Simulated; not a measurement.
# Simulated STM of Fe(110)-(2x2)-Mn surface alloy, part 4 of 4

Wanted: filled- and empty-state images of Fe(110)-(2x2)-Mn surface alloy.

Plane-wave DFT, PBE, built-in PAW (the session's first sound run).

So far, work function, upper face (eV): step 2 (relaxing the slab, PBE) 4.70; step 3 (images and spectra, PBE) 4.69; step 4 (another functional: hamiltonian.xc = "rpbe") 4.53; step 5 (another functional: hamiltonian.xc = "lda") 5.04.

## 6. A changed input

This step: plane-wave DFT, PBE, built-in PAW; Tersoff-Hamann images.

A run with a changed input: it repeats the earlier run that gave the images with kpoints.mp_grid.grid from [14, 14, 1] to [3, 3, 1]; its output block differs too.

File input.yaml:

```yaml
crystal:
  lattice:
    - [4.9709858177, 0.0, 0.0]
    - [1.6569952726, 4.6866903745, 0.0]
    - [0.0, 0.0, 23.500189386]
  atoms:
    - { symbol: Fe, position: [0.0, 0.0, 0.3616992127], spin: 2.5 }
    - { symbol: Fe, position: [0.0, 0.5, 0.3616992127], spin: 2.5 }
    - { symbol: Fe, position: [0.5, 0.0, 0.3616992127], spin: 2.5 }
    - { symbol: Fe, position: [0.5, 0.5, 0.3616992127], spin: 2.5 }
    - { symbol: Fe, position: [0.25, 0.25, 0.448055813], spin: 2.5 }
    - { symbol: Fe, position: [0.25, 0.75, 0.448055813], spin: 2.5 }
    - { symbol: Fe, position: [0.75, 0.25, 0.448055813], spin: 2.5 }
    - { symbol: Fe, position: [0.75, 0.75, 0.448055813], spin: 2.5 }
    - { symbol: Fe, position: [-0.0016271132, -0.0016271132, 0.5335257711], spin: 2.5 }
    - { symbol: Fe, position: [0.0043229374, 0.4956770626, 0.533212537], spin: 2.5 }
    - { symbol: Fe, position: [0.4956770626, 0.0043229374, 0.533212537], spin: 2.5 }
    - { symbol: Fe, position: [0.5016271132, 0.5016271132, 0.5335257711], spin: 2.5 }
    - { symbol: Fe, position: [0.25, 0.25, 0.6169264415], spin: 2.5 }
    - { symbol: Fe, position: [0.25, 0.75, 0.6160886017], spin: 2.5 }
    - { symbol: Fe, position: [0.75, 0.25, 0.6160886017], spin: 2.5 }
    - { symbol: Mn, position: [0.75, 0.75, 0.616593012], spin: 3.5 }
magnetization:
  spin_polarized: true
kpoints:
  mp_grid: { grid: [3, 3, 1] }
hamiltonian:
  xc: pbe
scf:
  occupations: { method: fermi_dirac, width: 0.05 }
  convergence: { dr2_threshold: 1.0e-09 }
  n_extra_bands: 31
efield:
  axis: 3
  dipole_correction: true
  ramp_position: 0.97
  ramp_width: 0.06
output:
  band_densities: [{ e_range: [-0.5, 0] }, { e_range: [0, 0.5] }]
  write_potential: true
  write_density: true
  volumetric_format: npy
```

The run is started by

```
$ dft run input.yaml --threads 4 --pin off --max-ram 12288MiB --backend cpu --events-out ev --progress --plain --runs-dir out
```

Numbers of over 12 decimals in the logs are rounded to 6 here.

The program printed:

```text
[...]
Crystal: 16 atoms, lattice volume = 547.495 Å³
Basis set: ecut = 420 eV, 10759 PW (Γ)
Bands: 159, of which v1, the nominal top of the filled ones, is band 128 counted from 1 (127 counted from 0)
Symmetry: 4 space group operations
k-points: 4 of 9
[...]
Starting moments: Σ|m| = 41 μB on 16 of 16 sites
[...]
SCF iter   1: F=—  HF=-71094.209148 eV  |F-HF|=—  |Δ(HF+E_count)|=         —  Δρ=3.94e-2 (↑2.56e-2 ↓3.94e-2)  dr2=3.17e1  dr2_m=3.14e0  M=38.474 μB ∫|m|=38.796 μB  β_m=1.00  ethr=3.10e-3  p=0.000 e·Å  D=6.86e-7 V/Å  ΔV_dip=-0.00 eV  dr2_dipole=5.47e-2  V_vac-E_F(+/−)=7.46/7.46 eV  ⟨swp⟩=8.2  Hψ=6229  notcnv=0  defer=1
[...]
SCF iter  30: F=-71099.102535 eV  HF=-71099.102535 eV  |F-HF|=3.64e-10  |Δ(HF+E_count)|=  2.91e-11  Δρ=1.99e-7 (↑1.99e-7 ↓1.95e-7)  dr2=7.51e-10  dr2_m=1.65e-11  M=-32.665 μB ∫|m|=41.735 μB  ethr=1.00e-12  p=0.018 e·Å  D=6.09e-3 V/Å  ΔV_dip=-0.14 eV  dr2_dipole=9.14e-14  V_vac-E_F(+/−)=4.65/4.80 eV  ⟨swp⟩=9.4  Hψ=4983  notcnv=0
SCF 1 converged in 30 iterations: F = -71099.102535 eV  dr2 = 7.51e-10
[...]
SCF converged after 30 iterations
Magnetization: -32.6649 μB (111.1676 up, 143.8324 down)
Absolute magnetization: 41.7366 μB (∫|ρ↑−ρ↓|, with the PAW one-centre terms)
[...]
Per-site moments (μB) at R_I (Å): [(-2.647536, 1.025266), (-2.652919, 1.025266), (-2.652919, 1.025266), (-2.647536, 1.025266), (-2.408165, 1.009861), (-2.406046, 1.018275), (-2.406046, 1.018275), (-2.432915, 1.021790), (-2.267077, 0.995480), (-2.202796, 0.998460), (-2.202796, 0.998460), (-2.267077, 0.995480), (-2.515885, 0.998460), (-2.386331, 0.995480), (-2.386331, 0.995480), (3.271571, 1.007930)]
Free energy (F): -71099.102535 eV
[...]
Internal energy: -71099.015738 eV  (E = F + TS)
E sigma→0 (E₀):  -71099.059136 eV
Entropy (-TS):   -0.086797 eV (-5.425 meV/atom)
Fermi energy:    3.192518 eV
Dipole field:    D = 0.006090 V/Å  (p = 0.018428 e·Å, saw-weighted, corrected)
Work function:   Φ+ = 4.6532 eV   Φ− = 4.7964 eV
[...]
--- Band table (eV; the first three rows and the last of 8) ---
  k-point 0 ↑: bands = [... 124 lower, 4.7181, 4.7196, 4.7304, 4.7710, 4.7723, 4.8055, 4.8112, 4.8319, ... 27 higher]
  k-point 1 ↑: bands = [... 124 lower, 4.4716, 4.5047, 4.5362, 4.5796, 4.6060, 4.6356, 4.6591, 4.6844, ... 27 higher]
  k-point 2 ↑: bands = [... 124 lower, 4.1256, 4.1585, 4.3533, 4.4541, 4.4893, 4.5050, 4.5295, 4.5650, ... 27 higher]
  k-point 3 ↓: bands = [... 124 lower, 2.0151, 2.0345, 2.0923, 2.1361, 2.1470, 2.1634, 2.1817, 2.1820, ... 27 higher]
--- Band densities, each state counted as filled ---
  window                                       electrons  max residual (eV)  cut levels
  e_range: [-0.5, 0]                 6.000000 + 3.888889             5.3e-6           0
  e_range: [0, 0.5]                  4.777778 + 3.444444             4.8e-6           0
```

Run time: 2.2 min. Hardware: 4 threads of Arm Neoverse V1, shared host; peak memory 2.3 GiB; 8.1 min of CPU time.

| quantity | this run | earlier run | difference |
| --- | --- | --- | --- |
| work function, upper face (eV) | 4.653 | 4.691 | -0.037 |
| work function, lower face (eV) | 4.796 | 4.752 | 0.045 |
| dipole along the normal (e·Å) | 0.01843 | 0.007876 | 0.011 |
| total moment (μB) | -32.66 | -33.66 | 1.00 |
| decay constant at -0.5 V (Å⁻¹) | 1.135 | 1.146 | -0.011 |
| corrugation at -0.5 V, setpoint from 2.5 Å (Å) | 0.2385 | 0.06708 | 0.17 |
| corrugation at -0.5 V, setpoint from 2.5 Å, polarised tip (Å) | 0.3340 | 0.2192 | 0.11 |
| decay constant at +0.5 V (Å⁻¹) | 1.066 | 1.092 | -0.027 |
| corrugation at +0.5 V, setpoint from 2.5 Å (Å) | 0.3238 | 0.2284 | 0.095 |

What moves beyond 0.01 in its unit (for the dipole 0.5 % and 5e-5 e·Å, for corrugations under 0.1 Å a tenth of their size): dipole along the normal (+0.0106 e·Å), total moment (+0.997 μB), corrugation at -0.5 V, setpoint from 2.5 Å (+0.171 Å), corrugation at -0.5 V, setpoint from 2.5 Å, polarised tip (+0.115 Å) and corrugation at +0.5 V, setpoint from 2.5 Å (+0.0954 Å), among others.

The change shows in the results, which are not taken further.

## 7. The same run with other settings

An input spoilt on purpose, to show how the run answers: it repeats the earlier run that gave the images with efield.ramp_width from 0.06 to 0.9, and scf.max_iter set to 80; its output block differs too.

Edit input.yaml of step 6 so:

```diff
@@ -25,3 +25,3 @@
 kpoints:
-  mp_grid: { grid: [3, 3, 1] }
+  mp_grid: { grid: [14, 14, 1] }
 hamiltonian:
@@ -32,2 +32,3 @@
   n_extra_bands: 31
+  max_iter: 80
 efield:
@@ -36,3 +37,3 @@
   ramp_position: 0.97
-  ramp_width: 0.06
+  ramp_width: 0.9
 output:
```

The program printed:

```text
Warning: the band count 159 (scf.n_extra_bands) hosts the net moment |M| = 41.0000 μB (N_el = 255) but caps the reachable moment at 2·n_bands − N_el = 63.0000 μB, below the 178 bands that the automatic rule leaves for it — a moment growing past the seed, or the majority channel's smearing tail, pins there with fewer empty majority states than that count leaves; raise or omit scf.n_extra_bands unless the cap is intended
scf.n_extra_bands = 31 over 128 filled bands (N_el = 255.0): the run solves 159 bands
Engine: dft, aarch64-unknown-linux-gnu
Pseudopotentials: kind: paw
Pseudopotential: Fe, paw, valence charge 16, recommended cutoff 420 eV (normal), Fe.paw
Pseudopotential: Mn, paw, valence charge 15, recommended cutoff 420 eV (normal), Mn.paw
Functional definition: PBE
  parameter kappa = 0.804
  parameter beta = 0.066725
  exchange = pbe_x(kappa = kappa, mu = beta*pi^2/3)
  correlation = pbe_c(beta = beta)
Crystal: 16 atoms, lattice volume = 547.495 Å³
Basis set: ecut = 420 eV, 10759 PW (Γ)
Bands: 159, of which v1, the nominal top of the filled ones, is band 128 counted from 1 (127 counted from 0)
Symmetry: 4 space group operations
k-points: 57 of 196
Non-local potential: Fe, projectors of the file, l = 0: 3, l = 1: 2, l = 2: 3, l = 3: 1
Non-local potential: Mn, projectors of the file, l = 0: 3, l = 1: 2, l = 2: 3, l = 3: 1
PAW form: soft (Blöchl's): semilocal exchange-correlation on the pseudo side does not see the compensation charge
PAW one-centre angular grid: Fe, 590 points (default); XC on 64 Gauss nodes
PAW one-centre angular grid: Mn, 590 points (default); XC on 64 Gauss nodes
Initial density: superposition of atomic densities (neutral atoms: chi_scale 0, normalization atom)
Starting moments: Σ|m| = 41 μB on 16 of 16 sites
Initial wavefunctions: pseudopotential atomic-orbital guess
Functional: x = pbe(κ = 0.804, μ = 0.219515), c = pbe(β = 0.066725)
Error: efield: ion 0 (Fe) at fractional coordinate 0.3617 along the field axis lies inside the sawtooth ramp with 2 of the planes that the density is read on at each end, [0.9575, 0.8825] — the ramp must sit in vacuum (an ion there feels the fictitious reversed slope); set or move the ramp (efield.ramp_position / ramp_width) or move the geometry
```

The job ended after 0.7 s (4 threads; peak memory 3.4 GiB).

The program refused the input before any cycle.

The program's message: “Error: efield: ion 0 (Fe) at fractional coordinate 0.3617 along the field axis lies inside the sawtooth ramp with 2 of the planes that the density is read on at each end, [0.9575, 0.8825] — the ramp m …”

The fault put into the input: a ramp so wide that it reaches the atoms.

## 8. What came out

```json
{
 "work function": "4.69 eV",
 "filled states, sample bias -0.1 V, setpoint the mean density at 2.5 Å": "corrugation 0.14 Å, highest over Mn",
 "filled states, sample bias -0.1 V, setpoint the mean density at 4 Å": "corrugation 0.070 Å, highest over Mn",
 "filled states, sample bias -0.5 V, setpoint the mean density at 2.5 Å": "corrugation 0.067 Å, highest over Mn",
 "filled states, sample bias -0.5 V, setpoint the mean density at 4 Å": "corrugation 0.025 Å, highest over Mn",
 "filled states, sample bias -1 V, setpoint the mean density at 2.5 Å": "corrugation 0.13 Å, highest over Mn",
 "filled states, sample bias -1 V, setpoint the mean density at 4 Å": "corrugation 0.084 Å, highest over Mn",
 "empty states, sample bias +0.1 V, setpoint the mean density at 2.5 Å": "corrugation 0.15 Å, highest over Mn",
 "empty states, sample bias +0.1 V, setpoint the mean density at 4 Å": "corrugation 0.072 Å, highest over Mn",
 "empty states, sample bias +0.5 V, setpoint the mean density at 2.5 Å": "corrugation 0.23 Å, highest over Fe",
 "empty states, sample bias +0.5 V, setpoint the mean density at 4 Å": "corrugation 0.16 Å, highest over Fe",
 "empty states, sample bias +1 V, setpoint the mean density at 2.5 Å": "corrugation 0.21 Å, highest over Fe",
 "empty states, sample bias +1 V, setpoint the mean density at 4 Å": "corrugation 0.16 Å, highest 0.9 Å off the nearest upper atom (Fe)"
}
```

The bright spots lie over Mn in the filled states and over Mn or, by bias and height, over Fe or, by bias and height, over a point to the side of Fe in the empty states, with corrugations from 0.025 to 0.23 Å. Between 3 and 5 Å the density falls as exp(−2κz) with κ from 1.07 to 1.17 Å⁻¹, so the current drops by a factor of 8.5 to 10 per ångström. A spin-polarised tip changes the corrugation; over all biases run the largest change is from 0.067 to 0.22 Å. Windows of 0.1 eV or less hold few states of the mesh, so their images are sensitive to sampling. The Tersoff-Hamann model takes an s-wave tip and leaves out forces between tip and sample. Images nearer than 3 Å are at the edge of what it can describe. The in-plane cell was held at the value typed in, not relaxed. The magnetic order is the one reached from the typed start; other orders were not compared.

[Logs are printed without paths, hosts, clocks, repeated set-up lines and the standing remarks that a program may print on its own settings, such as how far it seeks lower states.]

[Hosts, paths, dates, database ids (printed as entryN), source tags and the programs' standing remarks are cut or masked in the printed files.]
